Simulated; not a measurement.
# ZrPbO3 in Ima2, a phase reached by a soft mode: following an unstable mode

Which phase does ZrPbO3 in Ima2, a phase reached by a soft mode fall into along its unstable mode, and how much energy does it gain?

Method: DFT PBEsol, scalar-relativistic, plane waves, PAW; PAW set soft_1.

### 1. Starting point

The structure is orthorhombic, space group Ima2 (No. 46). Conventional cell: a = 8.180 Å, b = 5.882 Å, c = 5.906 Å, α = 90.00°, β = 90.00°, γ = 90.00°. Nearest to Pb lie 4 O at 2.45 to 2.70 Å. Nearest to Zr lie 6 O at 2.03 to 2.18 Å. Nearest to O lie 2 Zr at 2.09 Å and 2 Pb at 2.45 to 2.70 Å. Nearest to O lie 2 Zr at 2.03 to 2.18 Å and 1 Pb at 2.46 Å. Farther neighbours and most contacts between anions are not listed.

### 2. Linear response at the zone centre

This phase was reached earlier by freezing in an unstable mode of a structure of higher symmetry and relaxing. Its zone-centre modes can show that it is still unstable.

Input file input.yaml:

```yaml
crystal:
  lattice:
    - [-4.0901801574, 2.9411361106, 2.952927146]
    - [4.0901801574, -2.9411361106, 2.952927146]
    - [4.0901801574, 2.9411361106, -2.952927146]
  atoms:
    - { symbol: Pb, position: [0.0483647358, 0.7897425304, 0.7586222054] }
    - { symbol: Pb, position: [0.031120325, 0.2897425304, 0.2413777946] }
    - { symbol: Zr, position: [0.4960026709, 0.9960026709, 0.5] }
    - { symbol: Zr, position: [0.4960026709, 0.4960026709, 0.0] }
    - { symbol: O, position: [0.390956499, 0.1995555272, 0.6914009718] }
    - { symbol: O, position: [0.5081545554, 0.6995555272, 0.3085990282] }
    - { symbol: O, position: [0.9777710287, 0.2501037168, 0.7944780887] }
    - { symbol: O, position: [0.9777710287, 0.68329294, 0.2276673119] }
    - { symbol: O, position: [0.4556256281, 0.18329294, 0.2055219113] }
    - { symbol: O, position: [0.4556256281, 0.7501037168, 0.7723326881] }
kpoints:
  mp_grid: { grid: [6, 6, 6] }
hamiltonian:
  xc: pbesol
  pseudopotentials: { kind: paw, paw: { folder: soft_1 }, xc_functional: pbe }
scf:
  occupations: { method: fixed }
output:
  eigenvalues: true
phonons:
  method: dfpt
  dielectric: true
  rigid_motions: translations
```

Launch:

```console
$ dft run input.yaml --threads 8 --pin off --max-ram 16384MiB --backend cpu --events-out ev --progress --plain --runs-dir out
```

Numbers of over 12 decimals in the logs are rounded to 6 here.

Output:

```text
Engine: dft, aarch64-unknown-linux-gnu
Pseudopotentials: kind: paw
Pseudopotential: Pb, paw, valence charge 14, recommended cutoff 420 eV (normal), soft_1/Pb.paw
Pseudopotential: Zr, paw, valence charge 12, recommended cutoff 420 eV (normal), soft_1/Zr.paw
Pseudopotential: O, paw, valence charge 6, recommended cutoff 420 eV (normal), soft_1/O.paw
Functional definition: PBEsol
  exchange = pbesol_x
  correlation = pbesol_c
Crystal: 10 atoms, lattice volume = 142.092 Å³
Basis set: ecut = 420 eV, 2737 PW (Γ), exchange–correlation on 80×80×80 points (8 copies of the dense FFT grid, shifted against one another)
Bands: 54, of which v1, the nominal top of the filled ones, is band 44 counted from 1 (43 counted from 0)
Symmetry: 4 space group operations
k-points: 112 of 216 (irreducible under 1 space group operation, time reversal used)
Non-local potential: Pb, projectors of the file, l = 0: 2, l = 1: 2, l = 2: 2, l = 3: 1
Non-local potential: Zr, projectors of the file, l = 0: 3, l = 1: 2, l = 2: 2, l = 3: 1
Non-local potential: O, projectors of the file, l = 0: 2, l = 1: 2, l = 2: 1
PAW form: soft (Blöchl's): semilocal exchange-correlation on the pseudo side does not see the compensation charge
PAW frozen core: Pb, regenerated for the run's functional, and the local potential with it (the file was generated under x = pbe(κ = 0.804, μ = 0.219515), c = pbe(β = 0.066725))
PAW frozen core: Zr, regenerated for the run's functional, and the local potential with it (the file was generated under x = pbe(κ = 0.804, μ = 0.219515), c = pbe(β = 0.066725))
PAW frozen core: O, regenerated for the run's functional, and the local potential with it (the file was generated under x = pbe(κ = 0.804, μ = 0.219515), c = pbe(β = 0.066725))
PAW one-centre angular grid: Pb, 590 points (default); XC on 64 Gauss nodes
PAW one-centre angular grid: Zr, 590 points (default); XC on 64 Gauss nodes
PAW one-centre angular grid: O, 110 points (default); XC on 64 Gauss nodes
Initial density: superposition of atomic densities (chi_scale 0.1, normalization cell, long waves kept (reshape's long-wave potential 0.00 eV rms))
Initial wavefunctions: pseudopotential atomic-orbital guess
Functional: x = pbesol(κ = 0.804, μ = 0.123457), c = pbesol(β = 0.046)
SCF iter   1: F=—  HF=-35148.547791 eV  |F-HF|=—  |Δ(HF+E_count)|=         —  Δρ=5.12e-2  dr2=5.98e0  ethr=3.10e-3  ⟨swp⟩=5.0  Hψ=19787  notcnv=0  defer=764
preconditioner: auto → Resta (q_TF=auto, 2.519 Å⁻¹)  ε∞=4.4  [insulator: Δε(μ)=2.163 eV  Ē_g=15.593 eV  n_scr=42 (ndim 8)  ℏωp=28.6 eV  f_vac=0.000  ε∞_Penn≈4.4]
SCF iter   2: F=—  HF=-35147.205293 eV  |F-HF|=—  |Δ(HF+E_count)|=    1.34e0  Δρ=2.94e-2  dr2=1.75e0  ethr=3.10e-3  ⟨swp⟩=2.9  Hψ=12023  notcnv=0  defer=587
SCF iter   3: F=—  HF=-35146.709793 eV  |F-HF|=—  |Δ(HF+E_count)|=   4.96e-1  Δρ=1.00e-2  dr2=1.70e-1  ethr=1.99e-3  ⟨swp⟩=3.1  Hψ=9761  notcnv=0  defer=860
SCF iter   4: F=—  HF=-35146.680394 eV  |F-HF|=—  |Δ(HF+E_count)|=   2.94e-2  Δρ=4.77e-3  dr2=2.03e-2  ethr=1.94e-4  ⟨swp⟩=2.6  Hψ=10589  notcnv=0  defer=890
SCF iter   5: F=—  HF=-35146.679054 eV  |F-HF|=—  |Δ(HF+E_count)|=   1.34e-3  Δρ=9.67e-4  dr2=1.07e-3  ethr=2.31e-5  ⟨swp⟩=2.0  Hψ=9506  notcnv=0  defer=896
SCF iter   6: F=—  HF=-35146.679572 eV  |F-HF|=—  |Δ(HF+E_count)|=   5.18e-4  Δρ=6.34e-4  dr2=4.85e-4  ethr=1.21e-6  ⟨swp⟩=2.0  Hψ=9992  notcnv=0  defer=896
SCF iter   7: F=—  HF=-35146.679503 eV  |F-HF|=—  |Δ(HF+E_count)|=   6.93e-5  Δρ=9.30e-5  dr2=1.09e-5  ethr=5.52e-7  ⟨swp⟩=2.0  Hψ=9006  notcnv=0  defer=830
SCF iter   8: F=—  HF=-35146.679509 eV  |F-HF|=—  |Δ(HF+E_count)|=   5.66e-6  Δρ=2.09e-5  dr2=5.52e-7  ethr=1.24e-8  ⟨swp⟩=2.1  Hψ=9490  notcnv=0  defer=494
SCF iter   9: F=—  HF=-35146.679504 eV  |F-HF|=—  |Δ(HF+E_count)|=   4.21e-6  Δρ=3.42e-6  dr2=1.61e-8  ethr=6.28e-10  ⟨swp⟩=2.1  Hψ=9381  notcnv=0  defer=326
SCF iter  10: F=—  HF=-35146.679504 eV  |F-HF|=—  |Δ(HF+E_count)|=   5.21e-9  Δρ=7.25e-7  dr2=7.54e-10  ethr=1.83e-11  ⟨swp⟩=2.3  Hψ=10244  notcnv=0  defer=326
SCF iter  11: F=-35146.679504 eV  HF=-35146.679504 eV  |F-HF|=7.28e-12  |Δ(HF+E_count)|=  2.91e-10  Δρ=1.70e-7  dr2=4.58e-11  ethr=1.00e-12  ⟨swp⟩=15.2  Hψ=41511  notcnv=0
SCF 1 converged in 11 iterations: F = -35146.679504 eV  dr2 = 4.58e-11
  greatest PAW one-centre occupation: 0.996 electrons in one spin orbital (limit 2), on the Zr atom at site 3 (counted from 0), in its partial waves of l = 0
NSCF: frozen V_eff on 5 k-points
DFPT response loops at Γ: preconditioner auto → Resta (q_TF=auto, 2.519 Å⁻¹)  ε∞=4.7 (no band partly filled); β = 1.00, the filter's whole step (`scf.mixing.beta` (0.50) is not read by the response loops at its default; to damp them type it under 1.00, their step now; it binds the ground state too); Broyden in place of MSR1
── the response to a field inside a basis, on 6×6×6 k-points: an SCF that follows is theirs, and a resumed run solves both again ──
Bands: 45, of which v1, the nominal top of the filled ones, is band 44 counted from 1 (43 counted from 0)
k-points: 45 of 216 (time reversal used)
Initial density: handed on by an earlier stage of this run
Initial wavefunctions: pseudopotential atomic-orbital guess (no wavefunctions were taken with the density)
Eigensolver: Dense (45 Hₖ)
SCF iter   1: F=—  HF=-35146.525811 eV  |F-HF|=—  |Δ(HF+E_count)|=         —  Δρ=5.05e-4  dr2=9.05e-5  ethr=1.00e-1
preconditioner: auto → Resta (q_TF=auto, 2.519 Å⁻¹)  ε∞=4.8  [insulator: Δε(μ)=2.975 eV  Ē_g=14.565 eV  n_scr=42 (ndim 8)  ℏωp=28.6 eV  f_vac=0.000  ε∞_Penn≈4.8]
SCF iter   2: F=—  HF=-35146.525893 eV  |F-HF|=—  |Δ(HF+E_count)|=   8.14e-5  Δρ=2.67e-4  dr2=3.16e-5  ethr=1.03e-7
SCF iter   3: F=—  HF=-35146.525931 eV  |F-HF|=—  |Δ(HF+E_count)|=   3.85e-5  Δρ=1.18e-4  dr2=1.13e-5  ethr=3.59e-8
SCF iter   4: F=—  HF=-35146.525930 eV  |F-HF|=—  |Δ(HF+E_count)|=   1.17e-6  Δρ=1.56e-5  dr2=1.76e-7  ethr=1.28e-8
SCF iter   5: F=-35146.525930 eV  HF=-35146.525930 eV  |F-HF|=6.52e-9  |Δ(HF+E_count)|=   1.29e-7  Δρ=3.69e-6  dr2=1.67e-8  ethr=2.00e-10
SCF 1 converged in 5 iterations: F = -35146.525930 eV  dr2 = 1.67e-8
DFPT response loops at Γ: preconditioner auto → Resta (q_TF=auto, 2.519 Å⁻¹)  ε∞=4.5 (no band partly filled); β = 1.00, the filter's whole step (`scf.mixing.beta` (0.50) is not read by the response loops at its default; to damp them type it under 1.00, their step now; it binds the ground state too); Broyden in place of MSR1
SCF converged after 11 iterations
Free energy (F): -35146.679504 eV
Harris-Foulkes:  -35146.679504 eV  (|F-HF|=7.28e-12)
Internal energy: -35146.679504 eV  (E = F + TS)
E sigma→0 (E₀):  -35146.679504 eV
Fermi energy:    9.915014 eV
--- Per-component energies (eV) ---
  E_band       = -239.786313
  E_kinetic    = 2225.537981
  E_local      = -4949.817068  (includes V_loc(G=0)·N_el)
  E_nonlocal   = 1077.241626
  E_hartree    = 1787.662942
  E_xc         = -1145.460854
  E_vxc        = -1191.908068  (∫ρ·V_xc dr)
  E_paw        = -27237.496508  (= ΣΔE_a)
  E_vpaw       = -976.171395  (= ΣTr[D̂ρ^β])
  E_aug_tail   = 0.004524  (compensation charges beyond the density's cutoff)
  E_ewald      = -6905.019658
  E_core_change = 0.667510  (= ΣΔE_core)
  E_smearing   = -0.000000  (= −TS)
  E_closure    = 0.000000  (closes the sum)
  Σ components = -35146.679504   (vs F -35146.679504, Δ=0.00e0)
--- Band table (eV; the first three rows and the last of 112) ---
  k-point 0: bands = [... 40 lower, 9.0054, 9.1874, 9.3666, 9.4070, 13.2873, 13.5627, 13.7403, 15.7794, ... 6 higher]
  k-point 1: bands = [... 40 lower, 8.8595, 9.0873, 9.2811, 9.4502, 13.5152, 13.6267, 13.8432, 15.1222, ... 6 higher]
  k-point 2: bands = [... 40 lower, 8.7530, 8.9094, 9.0702, 9.4140, 13.6063, 13.7722, 14.2214, 14.4149, ... 6 higher]
  k-point 111: bands = [... 40 lower, 8.8422, 9.0168, 9.3162, 9.9150, 12.6251, 13.6955, 14.4553, 14.6133, ... 6 higher]
--- Phonons (Γ-DFPT): 12 representative perturbations + reference, on 112 of 216 k-points (Σ response iterations 47) ---
  k mesh reduced under 1 symmetry operation, with k and −k counted as one. Each operation leaves every solved perturbation unchanged. A smaller set is not considered because the run solves the response to a homogeneous field
  ASR residual: 4.272e-5 → 0.000e0 eV/Å²; symmetrization residual: 3.367e-6 eV/Å²
  ASR residual per site (eV/Å²): 4.27e-5 4.27e-5 3.24e-5 3.24e-5 3.56e-5 3.56e-5 1.60e-5 1.60e-5 1.60e-5 1.60e-5
  Γ frequencies (cm⁻¹): -36.28 0.00 0.00 0.00 52.42 55.68 60.28 102.56 103.79 138.81 147.21 174.09 197.71 206.00 223.49 233.97 248.65 259.81 265.03 270.00 293.32 317.45 327.46 353.36 491.41 491.82 509.22 535.79 545.47 771.25
  ε∞ (high-frequency dielectric tensor):
        6.302561    -0.000000    -0.000000
       -0.000000     6.349851     0.000000
       -0.000000     0.000000     6.082370
  softest optical mode at Γ: -36.28 cm⁻¹; the repairs (sum rule, projections) moved no ω² at Γ by more than (1.54 cm⁻¹)²
  Born effective charges Z* (e; rows j = field, columns β = displacement):
    site 0:
         3.49782   -0.00000   -0.00000
        -0.00000    3.52698    0.12197
        -0.00000    0.09716    3.33800
    site 1:
         3.49782   -0.00000   -0.00000
        -0.00000    3.52698   -0.12197
        -0.00000   -0.09716    3.33800
    site 2:
         5.85933    0.30515   -0.00000
         0.28347    5.99959   -0.00000
        -0.00000   -0.00000    5.57999
    site 3:
         5.85933   -0.30515   -0.00000
        -0.28347    5.99959   -0.00000
        -0.00000    0.00000    5.57999
    site 4:
        -4.50378    0.00000    0.00000
         0.00000   -2.27041    0.32644
         0.00000    0.25037   -2.47516
    site 5:
        -4.50378    0.00000    0.00000
         0.00000   -2.27041   -0.32644
         0.00000   -0.25037   -2.47516
    site 6:
        -2.42669   -0.34884    0.04735
        -0.38085   -3.62808   -1.15246
        -0.02824   -1.13496   -3.22141
    site 7:
        -2.42669    0.34884   -0.04735
         0.38085   -3.62808   -1.15246
         0.02824   -1.13496   -3.22141
    site 8:
        -2.42669   -0.34884   -0.04735
        -0.38085   -3.62808    1.15246
         0.02824    1.13496   -3.22141
    site 9:
        -2.42669    0.34884    0.04735
         0.38085   -3.62808    1.15246
        -0.02824    1.13496   -3.22141
  Z* charge neutrality: 1.880e-2 e pre-enforcement
  solved inside a basis spanned on kpoints, on 6×6×6 k-points, its susceptibility summed on 10×8×8: ε∞ is read to err by 2.7e-2, Z* by 2.9e-2 e (field_mesh: kpoints solves on kpoints); Z* is corrected for what the basis lacks
  optical modes at Γ without the LO–TO term, one row a degenerate level:
      ω (cm⁻¹)  modes    IR ((D/Å)²/amu)
        -36.28      1            14.9399
         52.42      1             4.7226
         55.68      1             0.0000
         60.28      1             1.0881
        102.56      1            12.4156
        103.79      1            10.9839
        138.81      1             1.0234
[...]
optical modes at Γ + LO–TO along q̂ = [1.0000, 0.0000, 0.0000]:
      ω (cm⁻¹)  modes    IR ((D/Å)²/amu)
[...]
optical modes at Γ + LO–TO along q̂ = [0.0000, 1.0000, 0.0000]:
      ω (cm⁻¹)  modes    IR ((D/Å)²/amu)
[...]
optical modes at Γ + LO–TO along q̂ = [0.0000, 0.0000, 1.0000]:
      ω (cm⁻¹)  modes    IR ((D/Å)²/amu)
[...]
270.00      1             0.0000
        293.32      1             4.7008
        317.45      1             0.0000
        326.83      1             0.0823
        353.36      1             0.3641
        396.94      1            16.4982
        491.41      1            36.7025
        491.82      1            41.8402
        535.79      1             0.0000
        545.47      1             0.3417
        640.56      1            86.1645
        771.25      1             0.0000
```

The job ended after 4.2 min (8 threads of Arm Neoverse V2, shared host; peak memory 3.8 GiB).

Numbers from this step:

```
gap on the k-mesh                                       : 2.710 eV
volume per atom                                         : 14.21 Å³
sum-rule residual before enforcement                    : 4.27e-5 eV/Å²
miss of the charge sum rule                             : 0.01880 e
estimated error of the dielectric tensor                : 0.02655
estimated error of the Born charges                     : 0.02887 e
point group                                             : mm2
highest optical mode at the zone centre (no LO-TO term) : 771.2 cm⁻¹
lowest optical zone-centre mode                         : -36.28 cm⁻¹
mean high-frequency dielectric constant                 : 6.245
largest Born charge (third of the trace)                : 5.813 e
top of the zone-centre spectrum with the field          : 771.2 cm⁻¹
```

Without the LO-TO term. Patterns of degenerate modes are one choice out of their space. Modes at Γ, with each element's share of the kinetic energy (negative means imaginary):

| mode | frequency (cm⁻¹) | symmetry | Pb % | Zr % | O % |
| --- | --- | --- | --- | --- | --- |
| 1 | -36.3 | B1 | 22 | 9 | 69 |
| 2 | 0.0 | acoustic | 60 | 26 | 14 |
| 3 | 0.0 | acoustic | 60 | 26 | 14 |
| 4 | 0.0 | acoustic | 60 | 26 | 14 |
| 5 | 52.4 | B2 | 74 | 6 | 21 |
| 6 | 55.7 | A2 | 94 | 2 | 3 |
| 7 | 60.3 | A1 | 95 | 0 | 5 |
| 8 | 102.6 | B2 | 50 | 22 | 28 |
| 9 | 103.8 | A1 | 35 | 21 | 43 |
| 10 | 138.8 | B1 | 17 | 25 | 58 |
| 11 | 147.2 | B2 | 12 | 1 | 87 |
| 12 | 174.1 | A1 | 9 | 29 | 62 |
| 13 | 197.7 | B1 | 0 | 38 | 61 |
| 14 | 206.0 | B2 | 2 | 48 | 50 |
| 15 | 223.5 | A2 | 3 | 0 | 97 |
| 16 | 234.0 | B2 | 1 | 6 | 94 |
| 17 | 248.7 | A1 | 0 | 19 | 80 |
| 18 | 259.8 | A1 | 0 | 0 | 99 |
| 19 | 265.0 | B1 | 1 | 91 | 8 |
| 20 | 270.0 | A2 | 2 | 95 | 3 |
| 21 | 293.3 | B2 | 2 | 87 | 10 |
| 22 | 317.4 | A2 | 0 | 0 | 99 |
| 23 | 327.5 | A1 | 1 | 0 | 99 |
| 24 | 353.4 | B2 | 0 | 0 | 100 |
| 25 | 491.4 | B1 | 0 | 3 | 97 |
| 26 | 491.8 | B2 | 0 | 3 | 97 |
| 27 | 509.2 | A1 | 0 | 3 | 97 |
| 28 | 535.8 | A2 | 0 | 3 | 97 |
| 29 | 545.5 | B1 | 0 | 6 | 94 |
| 30 | 771.2 | A2 | 0 | 0 | 100 |

Displacements in mode 1 (-36.3 cm⁻¹), the largest set to 1:
```
Pb1  0.35  0.00  0.00
Pb2  0.35  0.00  0.00
Zr3 -0.34  0.03  0.00
Zr4 -0.34 -0.03  0.00
O5  -0.57  0.00  0.00
O6  -0.57  0.00  0.00
O7  -1.00  0.80 -0.79
O8  -1.00 -0.80  0.79
O9  -1.00  0.80  0.79
O10 -1.00 -0.80 -0.79
```

Displacements in mode 9 (103.8 cm⁻¹), the largest set to 1:
```
Pb1  0.00  0.21  0.50
Pb2  0.00 -0.21  0.50
Zr3  0.00  0.00 -0.64
Zr4  0.00  0.00 -0.64
O5   0.00  0.93 -0.85
O6   0.00 -0.93 -0.85
O7  -0.68  0.24 -1.00
O8   0.68  0.24 -1.00
O9   0.68 -0.24 -1.00
O10 -0.68 -0.24 -1.00
```

Before it was imposed, the acoustic sum rule was missed by 4.3e-5 eV/Å² and the charge sum rule by 0.019 e. Small misses are needed for a sound result but don't prove that mesh and cutoff are converged. The lowest optical mode is imaginary, 36.3i cm⁻¹, so the energy falls along it.

### 3. The mode frozen in, largest atomic shift 0 Å

The mode followed lies at Γ with frequency 36.3i cm⁻¹, the softest among the wavevectors solved. At small amplitude the distorted cell has space group no. 9 by a symmetry search on the positions. The undistorted cell that holds it gives the zero of energy on the same k mesh.

input.yaml, as its differences from that of step 2:

```diff
@@ -22,8 +22,6 @@
 scf:
-  occupations: { method: fixed }
+  occupations: { method: gaussian, width: 0.02 }
 output:
+  forces: true
+  stress: true
   eigenvalues: true
-phonons:
-  method: dfpt
-  dielectric: true
-  rigid_motions: translations
```

Output:

```text
[...]
Crystal: 10 atoms, lattice volume = 142.092 Å³
Basis set: ecut = 420 eV, 2737 PW (Γ), exchange–correlation on 80×80×80 points (8 copies of the dense FFT grid, shifted against one another)
Bands: 54, of which v1, the nominal top of the filled ones, is band 44 counted from 1 (43 counted from 0)
Symmetry: 4 space group operations
[...]
k-points: 46 of 216 (time reversal used)
[...]
k-point 0: bands = [... 40 lower, 9.0054, 9.1874, 9.3666, 9.4070, 13.2873, 13.5627, 13.7403, 15.7794, ... 4 higher]
  k-point 1: bands = [... 40 lower, 8.8595, 9.0873, 9.2811, 9.4502, 13.5153, 13.6268, 13.8433, 15.1222, ... 4 higher]
  k-point 2: bands = [... 40 lower, 8.7530, 8.9094, 9.0701, 9.4140, 13.6063, 13.7722, 14.2214, 14.4149, ... 4 higher]
  k-point 45: bands = [... 40 lower, 8.8421, 9.0168, 9.3162, 9.9150, 12.6250, 13.6955, 14.4553, 14.6133, ... 4 higher]
[key lines of the parts left out:]
SCF converged after 8 iterations
Free energy (F): -35146.679504 eV
Fermi energy:    11.270005 eV
P = ⅓ Tr σ = 0.0011 GPa (0.011 kbar)
```

It took 4.2 s on 8 threads; peak memory 0.71 GiB.

Numbers from this step:

| Quantity | Value |
| --- | --- |
| pressure | 0.001074 GPa |
| energy from the undistorted cell | 0 meV/atom |

At this level the gap is 2.71 eV on the k-mesh of the self-consistent run, which can miss the band edges.

### 4. The mode frozen in, largest atomic shift 0.14 Å

The atoms are moved along the unstable eigenvector, the largest shift by 0.14 Å, with the cell fixed.

Input file input.yaml:

```yaml
crystal:
  lattice:
    - [-4.0901801574, 2.9411361106, 2.952927146]
    - [4.0901801574, -2.9411361106, 2.952927146]
    - [4.0901801574, 2.9411361106, -2.952927146]
  atoms:
    - { symbol: Pb, position: [0.0483647358, 0.7858056488, 0.7546853238] }
    - { symbol: Pb, position: [0.031120325, 0.2858056488, 0.237440913] }
    - { symbol: Zr, position: [0.4954905319, 0.9998196956, 0.5033048857] }
    - { symbol: Zr, position: [0.4965148099, 0.4998196956, 0.0043291637] }
    - { symbol: O, position: [0.390956499, 0.206077543, 0.6979229876] }
    - { symbol: O, position: [0.5081545554, 0.706077543, 0.315121044] }
    - { symbol: O, position: [0.9775694537, 0.2739236241, 0.7931567446] }
    - { symbol: O, position: [0.9779726037, 0.6821731709, 0.2516887942] }
    - { symbol: O, position: [0.4304843767, 0.1821731709, 0.2042005672] }
    - { symbol: O, position: [0.4807668795, 0.7739236241, 0.7963541704] }
kpoints:
  mp_grid: { grid: [6, 6, 6] }
hamiltonian:
  xc: pbesol
  pseudopotentials: { kind: paw, paw: { folder: soft_1 }, xc_functional: pbe }
scf:
  occupations: { method: gaussian, width: 0.02 }
output:
  forces: true
  stress: true
  eigenvalues: true
  write_density: true
  write_potential: true
  elf: true
  volumetric_format: npy
```

Output:

```text
[...]
Crystal: 10 atoms, lattice volume = 142.092 Å³
Basis set: ecut = 420 eV, 2737 PW (Γ), exchange–correlation on 80×80×80 points (8 copies of the dense FFT grid, shifted against one another)
Bands: 54, of which v1, the nominal top of the filled ones, is band 44 counted from 1 (43 counted from 0)
Symmetry: 2 space group operations
[...]
k-points: 68 of 216 (time reversal used)
[...]
k-point 0: bands = [... 40 lower, 9.0033, 9.1848, 9.3116, 9.4342, 13.3073, 13.5360, 13.7679, 15.7530, ... 6 higher]
  k-point 1: bands = [... 40 lower, 8.8679, 9.0917, 9.2406, 9.4756, 13.5211, 13.6139, 13.8527, 15.1386, ... 6 higher]
  k-point 2: bands = [... 40 lower, 8.7381, 8.9210, 9.0396, 9.4456, 13.6160, 13.7643, 14.2119, 14.4087, ... 6 higher]
  k-point 67: bands = [... 40 lower, 8.8226, 9.0433, 9.2509, 9.9313, 12.6922, 13.6681, 14.4698, 14.5645, ... 6 higher]
[key lines of the parts left out:]
SCF converged after 8 iterations
Free energy (F): -35146.682013 eV
Fermi energy:    11.311716 eV
P = ⅓ Tr σ = -0.0699 GPa (-0.699 kbar)
```

Elapsed: 8.6 s, on 8 threads; peak memory 0.82 GiB; 65 s of CPU time.

Numbers from this step:

```yaml
pressure: -0.06990 GPa
gap_on_the_k_mesh: 2.761 eV
energy_from_the_undistorted_cell: -0.251 meV/atom
```

The energy, extrapolated to zero smearing, is -0.25 meV/atom against the undistorted cell.

The run ends at a pressure of -0.07 GPa, with forces up to 0.058 eV/Å.

(Continued in part 2 of 3.)

[Logs are printed without paths, hosts, clocks, repeated set-up lines and the standing remarks that a program may print on its own settings, such as how far it seeks lower states.]

[Hosts, paths, dates, database ids (printed as entryN), source tags and the programs' standing remarks are cut or masked in the printed files.]
